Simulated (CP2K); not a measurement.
Consider sulfuric acid at its PBE geometry (Å).

```xyz
7

O    -0.8536    1.0472   -0.2344
S    -0.2126   -0.4032    0.0362
O     1.3644   -0.0693    0.1325
O    -0.4761   -1.1702   -1.1486
O    -0.5789   -0.8139    1.3573
H    -0.9729    1.4847    0.6335
H     1.7297   -0.0752   -0.7766
```

Method: CP2K XAS_TDP, all-electron GAPW, PBEh(45%), aug-cc-pVDZ, TDA, GW2X-corrected core level, ZORA, spin–orbit coupling.

**Question.** Predict the bright core excitations at the S L₂,₃ edge.

Leading lines: S2 174.03 eV. The leading line of an atom is its first one with 35 % of the strongest within 2.5 eV of its lowest line over the strength cut. Core ionisation energies at this level: S2 178.40/178.41/179.57 eV; the 2p½ level lies 1.17 eV above the 2p3/2 pair.

The first six lines of each atom computed with a strength over 0.0003:

```csv
atom,energy (eV),states,"strength, one atom",above the computed threshold
S2 (bonded to 4 O),174.03,1,0.0035,
,174.05,1,0.0040,
,174.12,1,0.0060,
,174.19,2,0.0007,
,174.21,1,0.0003,
,174.47,2,0.0004,
```

Lines are vertical, at one geometry, with no vibrational structure. GW2X ionisation energies and lines can be off by 1 to 2 eV either way, and a good line position may hide errors that cancel. Rydberg lines, and the discretised continuum above threshold, depend on the basis and the box.

Measured cost: 16 s on 2 threads of Arm Neoverse V1, shared host (CP2K, core-level spectrum, PBEh(45%), all-electron, H2O4S, 7 atoms, basis aug-cc-pVDZ).

[Banner, clock and machine lines of the logs are left out without a mark of their own.]

[Logs are printed without paths, hosts, clocks, repeated set-up lines and the standing remarks that a program may print on its own settings, such as how far it seeks lower states.]

[Hosts, paths, dates, database ids (printed as entryN), source tags and the programs' standing remarks are cut or masked in the printed files.]
